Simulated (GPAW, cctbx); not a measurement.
# What do these deviations say about the bonding?

SiC, P6_3mc (no. 186), a = 3.0986 Å, b = 3.0986 Å, c = 5.0817 Å, α = 90.00°, β = 90.00°, γ = 120.00°.

| atom | mult. | x | y | z |
| --- | --- | --- | --- | --- |
| Si1 | 2 | 1/3 | 2/3 | 0.0006 |
| C1 | 2 | 1/3 | 2/3 | 0.3764 |

The structure was built from the wurtzite structure type, with a starting volume within about 10 % of a database entry's, and then relaxed; it need not be the stable form.

Absolute values of the static structure factors of the conventional cell from DFT (PBE, GPAW) against free spherical atoms, in electrons:

| hkl | d (Å) | free atoms | crystal |
| --- | --- | --- | --- |
| 100 | 2.683 | 13.72 | 14.23 |
| 002 | 2.541 | 20.87 | 21.29 |
| 101 | 2.373 | 12.92 | 12.72 |
| 102 | 1.845 | 9.04 | 9.10 |
| 110 | 1.549 | 20.62 | 20.60 |
| 103 | 1.432 | 16.18 | 16.09 |
| 200 | 1.342 | 9.52 | 9.20 |
| 112 | 1.323 | 15.40 | 15.26 |
| 201 | 1.297 | 10.50 | 10.66 |
| 004 | 1.270 | 10.53 | 10.67 |

**Question.** Which way does charge move, and which reflections show it best?

Project each element's phase sum on the total phase. |F| rises if density moves to atoms that scatter in phase and falls if it moves to atoms that scatter against it; the rule is for low angles, since changes of shape take over beyond. Where all elements are in phase the terms compete, and the compactness of the donor's and the acceptor's density matters too.

| hkl | Si in phase | C in phase | change (e) | (%) |
| --- | --- | --- | --- | --- |
| 100 | +1.0 | +1.0 | +0.51 | +3.7 |
| 002 | +1.9 | +0.7 | +0.42 | +2.0 |
| 101 | +1.6 | -0.8 | -0.21 | -1.6 |
| 102 | +1.0 | +0.3 | +0.06 | +0.7 |
| 110 | +2.0 | +2.0 | -0.03 | -0.1 |
| 103 | +1.7 | +1.4 | -0.09 | -0.6 |
| 200 | +1.0 | +1.0 | -0.32 | -3.4 |
| 112 | +1.9 | +0.5 | -0.14 | -0.9 |

Low-angle reflections that set elements apart and change by more than 0.05 e: 101. The sign fits a gain of density on C and a loss on Si. The best witness is 101, -1.6 %, where C enters with -0.8. The real-space density agrees: Voronoi charges Si +0.39, C -0.39 e. The shortest bond, Si–C, has Δρ = +0.25 e/Å³ at its midpoint, a covalent bond charge.

Wall times of the underlying runs (SiC), on shared hosts:

| program | run | level | atoms | k-mesh | cutoff | hardware | wall time |
| --- | --- | --- | --- | --- | --- | --- | --- |
| GPAW | relaxation | PBE | 4 | 5×5×3 | 670 eV | 4 MPI ranks of Arm Neoverse N1 | 23 s |
| GPAW | SCF and density | PBE | 4 | 7×7×4 | 550 eV | 4 MPI ranks of Arm Neoverse N1 | 10 s |
| cctbx | structure factors | – | – | – | – | 1 thread of Arm Neoverse N1 | 0.48 s |

Each time is that of one step. Some steps read the files of earlier runs, which need not all be listed here.
